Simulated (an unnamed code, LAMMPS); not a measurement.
# Molecular dynamics of liquid 1,4-dioxane at 340 K (182 atoms), part 2 of 3

Aim: follow liquid 1,4-dioxane at 340 K (182 atoms) for a short time with forces from DFT, then look at structure and electrons in the last frame.

unnamed code; Kohn-Sham DFT, RPBE+D3(BJ), PAW (set soft_2), plane waves.

The cell: 52 C, 26 O and 104 H. The network of contacts between molecules at the start is that of the classical potential that made the cell. The density was typed from a rule of thumb and may lie off the real one at this temperature. Sampling is at Γ alone, for a cell whose shortest periodic width is 12 Å.

So far. Step 3 (Single point at the start): The r.m.s. force component of 0.92 eV/Å sets the starting point.

### 4. Dynamics at 340 K

A Nosé–Hoover thermostat steers the temperature while disturbing the dynamics little. The time step is 0.5 fs, short enough for the stretching of bonds to hydrogen.

Contents of input.yaml:

```yaml
crystal:
  lattice:
    - [12.26837, 0.0, 0.0]
    - [0.0, 12.26837, 0.0]
    - [0.0, 0.0, 12.26837]
  atoms:
    [... the 182 atom lines of step 3 ...]
kpoints:
  mp_grid: { grid: [1, 1, 1] }
hamiltonian:
  xc: rpbe
  dispersion: d3bj
scf:
  occupations: { method: gaussian, width: 0.05 }
output:
  forces: true
md:
  timestep: 0.5
  n_steps: 230
  ensemble: nvt_nose_hoover
  temperature: 340
  initial_velocities: maxwell_boltzmann
  seed: 5732
```

On the command line:

```console
$ dft run input.yaml --threads 4 --pin off --max-ram 8192MiB --backend cpu --events-out ev --progress --plain --runs-dir out
```

Numbers of over 12 decimals in the logs are rounded to 6 here.

Output:

```text
Warning: md: disabling space-group detection — thermal motion breaks the input geometry's symmetry, so no spatial operation reduces the k-mesh or symmetrises the density; time reversal is kept, so that k and −k are solved as one point where they differ and the mesh holds both, and exact exchange and, on two spinor components, a DFT+U term hold to it where the run has them: [...]
[...]
Crystal: 182 atoms, lattice volume = 1846.548 Å³
Basis set: ecut = 420 eV, 36137 PW (Γ), exchange–correlation on 180×180×180 points (8 copies of the dense FFT grid, shifted against one another)
Bands: 416, of which v1, the nominal top of the filled ones, is band 234 counted from 1 (233 counted from 0)
Symmetry: 1 space group operations
k-points: 1
[...]
SCF iter   1: F=—  HF=-29587.500671 eV  |F-HF|=—  |Δ(HF+E_count)|=         —  Δρ=9.13e-3  dr2=1.59e0  ethr=1.77e-3  ⟨swp⟩=6.0  Hψ=1918  notcnv=0  defer=32
[...]
SCF iter  10: F=-29587.182798 eV  HF=-29587.182798 eV  |F-HF|=2.16e-8  |Δ(HF+E_count)|=   9.96e-8  Δρ=9.07e-7  dr2=1.44e-8  ethr=2.14e-11  ⟨swp⟩=4.0  Hψ=1017  notcnv=0
SCF 1 converged in 10 iterations: F = -29587.182798 eV  dr2 = 1.44e-8
[...]
md step     0: t =     0.00 fs  T =   340.0 K  F+E_penalty+E_count = -29587.18279816 eV  E_kin = 7.954660 eV  conserved = -29579.22813783 eV  (10 SCF iters)
[... from here on, the SCF cycles and remarks between the steps are left out ...]
md step     1: t =     0.50 fs  T =   336.5 K  F+E_penalty+E_count = -29587.09823466 eV  E_kin = 7.872847 eV  conserved = -29579.22538863 eV  (8 SCF iters, 3 dispersion substeps)
md step     2: t =     1.00 fs  T =   337.5 K  F+E_penalty+E_count = -29587.12358503 eV  E_kin = 7.897338 eV  conserved = -29579.22625137 eV  (8 SCF iters, 3 dispersion substeps)
md step     3: t =     1.50 fs  T =   342.6 K  F+E_penalty+E_count = -29587.24535706 eV  E_kin = 8.015319 eV  conserved = -29579.23004857 eV  (8 SCF iters, 3 dispersion substeps)
md step     4: t =     2.00 fs  T =   349.2 K  F+E_penalty+E_count = -29587.40373662 eV  E_kin = 8.169531 eV  conserved = -29579.23421896 eV  (8 SCF iters, 3 dispersion substeps)
md step     5: t =     2.50 fs  T =   354.5 K  F+E_penalty+E_count = -29587.53032400 eV  E_kin = 8.293981 eV  conserved = -29579.23634921 eV  (5 SCF iters, 3 dispersion substeps)
md step     6: t =     3.00 fs  T =   356.8 K  F+E_penalty+E_count = -29587.58460868 eV  E_kin = 8.348816 eV  conserved = -29579.23577325 eV  (4 SCF iters, 3 dispersion substeps)
md step     7: t =     3.50 fs  T =   356.1 K  F+E_penalty+E_count = -29587.56560908 eV  E_kin = 8.331951 eV  conserved = -29579.23359313 eV  (4 SCF iters, 3 dispersion substeps)
md step     8: t =     4.00 fs  T =   353.3 K  F+E_penalty+E_count = -29587.49746171 eV  E_kin = 8.265869 eV  conserved = -29579.23146324 eV  (4 SCF iters, 3 dispersion substeps)
md step     9: t =     4.50 fs  T =   349.4 K  F+E_penalty+E_count = -29587.40601595 eV  E_kin = 8.175510 eV  conserved = -29579.23029673 eV  (4 SCF iters, 3 dispersion substeps)
md step    10: t =     5.00 fs  T =   345.1 K  F+E_penalty+E_count = -29587.30525756 eV  E_kin = 8.075098 eV  conserved = -29579.22985936 eV  (8 SCF iters, 3 dispersion substeps)
md step    11: t =     5.50 fs  T =   340.7 K  F+E_penalty+E_count = -29587.19992301 eV  E_kin = 7.970174 eV  conserved = -29579.22935425 eV  (4 SCF iters, 3 dispersion substeps)
md step    12: t =     6.00 fs  T =   336.3 K  F+E_penalty+E_count = -29587.09651750 eV  E_kin = 7.867749 eV  conserved = -29579.22827840 eV  (4 SCF iters, 3 dispersion substeps)
md step    13: t =     6.50 fs  T =   332.7 K  F+E_penalty+E_count = -29587.01043931 eV  E_kin = 7.783016 eV  conserved = -29579.22684405 eV  (4 SCF iters, 3 dispersion substeps)
md step    14: t =     7.00 fs  T =   330.7 K  F+E_penalty+E_count = -29586.96287142 eV  E_kin = 7.736432 eV  conserved = -29579.22577964 eV  (4 SCF iters, 3 dispersion substeps)
md step    15: t =     7.50 fs  T =   331.0 K  F+E_penalty+E_count = -29586.97022549 eV  E_kin = 7.743708 eV  conserved = -29579.22578752 eV  (4 SCF iters, 3 dispersion substeps)
md step    16: t =     8.00 fs  T =   333.6 K  F+E_penalty+E_count = -29587.03371490 eV  E_kin = 7.805768 eV  conserved = -29579.22715613 eV  (4 SCF iters, 3 dispersion substeps)
md step    17: t =     8.50 fs  T =   337.8 K  F+E_penalty+E_count = -29587.13481548 eV  E_kin = 7.904256 eV  conserved = -29579.22971500 eV  (4 SCF iters, 3 dispersion substeps)
md step    18: t =     9.00 fs  T =   342.1 K  F+E_penalty+E_count = -29587.23786278 eV  E_kin = 8.004042 eV  conserved = -29579.23292362 eV  (4 SCF iters, 3 dispersion substeps)
md step    19: t =     9.50 fs  T =   344.6 K  F+E_penalty+E_count = -29587.29863692 eV  E_kin = 8.061744 eV  conserved = -29579.23594057 eV  (4 SCF iters, 3 dispersion substeps)
md step    20: t =    10.00 fs  T =   343.6 K  F+E_penalty+E_count = -29587.27761166 eV  E_kin = 8.038905 eV  conserved = -29579.23769422 eV  (8 SCF iters, 3 dispersion substeps)
md step    21: t =    10.50 fs  T =   338.4 K  F+E_penalty+E_count = -29587.15633887 eV  E_kin = 7.918180 eV  conserved = -29579.23708286 eV  (4 SCF iters, 3 dispersion substeps)
md step    22: t =    11.00 fs  T =   329.9 K  F+E_penalty+E_count = -29586.95322283 eV  E_kin = 7.718511 eV  conserved = -29579.23357674 eV  (4 SCF iters, 3 dispersion substeps)
md step    23: t =    11.50 fs  T =   320.6 K  F+E_penalty+E_count = -29586.72923787 eV  E_kin = 7.499837 eV  conserved = -29579.22821927 eV  (5 SCF iters, 3 dispersion substeps)
md step    24: t =    12.00 fs  T =   313.9 K  F+E_penalty+E_count = -29586.56959447 eV  E_kin = 7.344396 eV  conserved = -29579.22399117 eV  (4 SCF iters, 3 dispersion substeps)
[...]
md step   223: t =   111.50 fs  T =   328.7 K  F+E_penalty+E_count = -29586.84005628 eV  E_kin = 7.691282 eV  conserved = -29579.23217423 eV  (4 SCF iters, 3 dispersion substeps)
md step   224: t =   112.00 fs  T =   331.1 K  F+E_penalty+E_count = -29586.89492402 eV  E_kin = 7.747546 eV  conserved = -29579.23180399 eV  (4 SCF iters, 3 dispersion substeps)
md step   225: t =   112.50 fs  T =   332.4 K  F+E_penalty+E_count = -29586.92199527 eV  E_kin = 7.776858 eV  conserved = -29579.23061381 eV  (4 SCF iters, 3 dispersion substeps)
md step   226: t =   113.00 fs  T =   333.3 K  F+E_penalty+E_count = -29586.94165352 eV  E_kin = 7.798778 eV  conserved = -29579.22942152 eV  (4 SCF iters, 3 dispersion substeps)
md step   227: t =   113.50 fs  T =   334.8 K  F+E_penalty+E_count = -29586.97456355 eV  E_kin = 7.833227 eV  conserved = -29579.22897218 eV  (4 SCF iters, 3 dispersion substeps)
md step   228: t =   114.00 fs  T =   337.2 K  F+E_penalty+E_count = -29587.03000609 eV  E_kin = 7.889145 eV  conserved = -29579.22960606 eV  (4 SCF iters, 3 dispersion substeps)
md step   229: t =   114.50 fs  T =   340.2 K  F+E_penalty+E_count = -29587.10087898 eV  E_kin = 7.959957 eV  conserved = -29579.23079715 eV  (4 SCF iters, 3 dispersion substeps)
md step   230: t =   115.00 fs  T =   343.3 K  F+E_penalty+E_count = -29587.17141099 eV  E_kin = 8.031093 eV  conserved = -29579.23134197 eV  (8 SCF iters, 3 dispersion substeps)
SCF converged after 8 iterations
Free energy (F): -29587.171411 eV
[...]
Internal energy: -29587.171411 eV  (E = F + TS)
E sigma→0 (E₀):  -29587.171411 eV
Fermi energy:    1.830198 eV
[...]
--- Forces (eV/Å), atoms counted from 1 ---
  atom   1  C      0.94565455     1.61550235     0.00830712
  atom   2  C     -1.22097024    -0.73642455     1.02035919
  atom   3  O      1.01559352    -0.71854881    -0.90833168
  atom   4  C     -0.26423040     0.85629000     0.36401779
  atom   5  C      1.09325893     1.68038826     0.80075328
  atom   6  O     -0.53807533     0.03995883     0.07590811
  atom   7  H     -0.71615396    -0.35557794    -1.51463865
  atom   8  H      0.62338804     0.16782180     0.95880482
  atom   9  H     -0.27903069    -0.74073151    -0.54355192
  atom  10  H      1.25324691    -0.35284214    -0.14854004
  atom  11  H     -0.83148759    -0.28023377     0.89381628
  atom  12  H     -0.35265361    -0.19316245    -0.25808703
  atom  13  H     -0.22872418     0.25245157     0.20153987
  atom  14  H     -0.41574685    -1.47652382    -0.70952626
[...]
atom 181  H     -0.65976737     0.94481906     0.50596480
  atom 182  H     -0.30208625    -0.44661742    -0.96544399
  max |Σ_I F_I| component: 2.36e-4 eV/Å
--- MD trajectory: 230 steps, t = 0.0 → 115.0 fs ---
  final state: T = 343.3 K   F+E_penalty+E_count = -29587.17141099 eV   E_kin = 8.031093 eV
  conserved energy: peak-to-peak 1.642e-2 eV (9.023e-5 eV/atom) over 115.0 fs
```

The job ended after 42 min (4 threads of Arm Neoverse V1, shared host; peak memory 2.6 GiB).

The program notes that it switched symmetry off.

The trajectory, sampled:

```csv
time (fs),T (K),potential (meV/atom),conserved (meV/atom)
0.0,340,0.0,0.00
7.5,331,1.2,0.01
15.5,327,1.7,-0.01
23.0,355,-1.9,-0.01
30.5,304,4.7,0.03
38.5,361,-2.7,-0.03
46.0,340,0.1,-0.02
53.5,327,1.8,0.01
61.5,344,-0.5,-0.03
69.0,331,1.3,-0.01
76.5,316,3.2,0.01
84.5,349,-0.9,-0.03
92.0,333,1.2,0.00
99.5,345,-0.3,-0.01
107.5,339,0.5,-0.02
115.0,343,0.1,-0.02
```

Mean square displacement from the first frame to the last: C 0.20 Å², O 0.25 Å², H 0.36 Å².

Mean square displacement against time lag:

```csv
time lag (fs),C (Å²),H (Å²),O (Å²)
0.5,1.7e-5,2.1e-4,1.4e-5
2.5,4.1e-4,0.00497,3.5e-4
5.0,0.00153,0.0161,0.00135
7.5,0.00316,0.0270,0.00294
12.0,0.00675,0.0433,0.00689
14.5,0.00882,0.0514,0.00950
17.0,0.0108,0.0551,0.0123
19.5,0.0125,0.0536,0.0152
21.5,0.0138,0.0521,0.0176
24.0,0.0156,0.0549,0.0208
26.5,0.0176,0.0629,0.0242
31.0,0.0219,0.0787,0.0309
33.5,0.0248,0.0877,0.0350
36.0,0.0282,0.0984,0.0394
38.5,0.0318,0.107,0.0440
40.5,0.0348,0.111,0.0479
43.0,0.0385,0.113,0.0530
45.5,0.0423,0.116,0.0583
50.0,0.0492,0.131,0.0683
52.5,0.0530,0.139,0.0739
55.0,0.0568,0.147,0.0796
57.5,0.0607,0.157,0.0853
```

The drift taken off is the plain mean over atoms, not the centre of mass, so with hydrogen in the cell the heavy atoms' values at short lags are too large.

Over the second half of 115 fs the temperature averages 336 K with swings of 12 K r.m.s. The conserved energy stays within 0.090 meV/atom, peak to peak. From first frame to last H has the largest mean square displacement, 0.36 Å² at the end; the farthest move is 1.55 Å. The run spans 0.12 ps, too short for its means to be equilibrium values.

### 5. Structure statistics late in the run

The g(r) is a mean over the second half; what follows it is taken at the last frame.

Bonds before and after, by the cutoffs listed below:

```csv
pair,bonds before,bonds after,mean before (Å),mean after (Å),spread before (Å),spread after (Å)
H-C,104,104,1.093,1.100,0.033,0.034
C-C,26,26,1.517,1.528,0.037,0.038
C-O,52,52,1.432,1.448,0.029,0.033
```

Density 1.03 g/cm³, 10.15 Å³ an atom.

Mean of 14 frames. Pair distribution functions g(r), in bins of 0.2 Å:

```csv
r (Å),total,H-H,H-C,H-O,C-C,C-O,O-O
1.00,1.88,0.00,5.75,0.00,0.00,0.00,0.00
1.20,1.92,0.00,5.89,0.00,0.00,0.00,0.00
1.40,1.18,0.00,0.00,0.00,1.53,12.88,0.00
1.60,0.51,0.27,0.00,0.00,4.52,0.71,0.00
1.80,0.63,1.92,0.00,0.02,0.00,0.00,0.00
2.00,0.98,0.23,0.50,4.53,0.00,0.00,0.00
2.20,1.35,0.49,2.46,2.25,0.21,0.00,0.00
2.40,1.17,1.61,0.18,0.56,2.27,3.83,0.00
2.60,1.03,1.40,0.58,1.27,1.19,0.87,0.26
2.80,0.85,0.76,0.83,1.48,0.75,0.00,1.44
3.00,0.79,0.86,0.96,0.82,0.08,0.29,1.70
3.20,0.84,0.78,1.29,0.62,0.07,0.64,0.10
3.40,0.93,0.84,0.97,1.62,0.13,0.65,0.36
3.60,0.89,1.12,0.96,0.64,0.46,0.58,0.58
3.80,0.99,1.19,1.14,0.54,0.83,0.77,0.54
4.00,0.97,1.21,0.92,0.76,0.98,0.63,0.90
4.20,0.95,1.06,0.90,0.84,1.09,0.71,0.99
4.40,0.91,0.85,0.95,0.94,1.15,0.67,1.07
4.60,0.95,0.92,0.95,0.91,1.15,0.77,1.46
4.80,1.01,1.05,0.98,0.96,1.10,0.95,1.42
5.00,0.99,0.97,0.97,0.97,0.92,1.21,1.17
5.20,1.00,0.96,1.00,0.99,0.97,1.22,0.84
5.40,1.04,0.93,0.99,1.14,1.29,1.16,1.06
5.60,1.00,0.94,0.98,1.06,0.93,1.29,0.96
5.80,1.04,1.02,1.03,0.94,1.32,1.15,1.01
6.00,1.11,1.06,1.10,1.08,1.30,1.30,1.08
```

Bonds by pair of elements; cutoffs follow the first minimum of g(r), held within bounds set by covalent radii, and pairs that aren't listed don't count as bonded:

```csv
pair A-B,cutoff (Å),bonds,mean length (Å),spread (Å),shortest (Å),B about A,A about B
H-C,1.34,104,1.1,0.034,1.02,1,2
C-C,1.85,26,1.53,0.038,1.46,1,1
C-O,1.73,52,1.45,0.033,1.39,1,2
```

How many atoms have how many bonded neighbours:

```csv
element,mean,1,2,4
C,4,0,0,52
H,1,104,0,0
O,2,0,26,0
```

Bond angles, per cent of each kind in bins of 5°:

```csv
angle (°),C-C-H,H-C-O,C-C-O,H-C-H,C-O-C
95–100,1.9,1.9,0.0,7.7,0.0
100–105,11.5,18.3,1.9,11.5,0.0
105–110,46.2,40.4,23.1,44.2,26.9
110–115,29.8,33.7,67.3,25.0,61.5
115–120,10.6,5.8,7.7,9.6,11.5
120–125,0.0,0.0,0.0,1.9,0.0
```

Bond angles (no mean is given where the spread exceeds 20°):

```csv
angle,count,mean (°),spread (°)
C-C-H,104,109,4.1
H-C-O,104,109,4.2
C-C-O,52,112,2.6
H-C-H,52,109,5
C-O-C,26,112,2.8
```

Rings of the network by King's shortest-path rule, up to 12 atoms, one path for each pair of neighbours; H, halogens, alkali and alkaline-earth atoms are left out, and the last column divides by all other atoms, bonded or not:

```csv
ring size (atoms),rings,per network atom
6,13,0.167
```

First main peaks of g(r), for some of the pairs, lie near 1.8 Å (H-H), 1.1 Å (H-C), 2.1 Å (H-O), 1.5 Å (C-C), 1.4 Å (C-O) and 2.9 Å (O-O). With the cutoffs above, all C atoms have 4, all H atoms have 1 and all O atoms have 2 bonded neighbours. The C-C-H angle averages 109° with a spread of 4°. All rings counted have 6 atoms.

(Part 2 of 3 ends here.)

[Logs are printed without paths, hosts, clocks, repeated set-up lines and the standing remarks that a program may print on its own settings, such as how far it seeks lower states.]

[Hosts, paths, dates, database ids (printed as entryN), source tags and the programs' standing remarks are cut or masked in the printed files.]
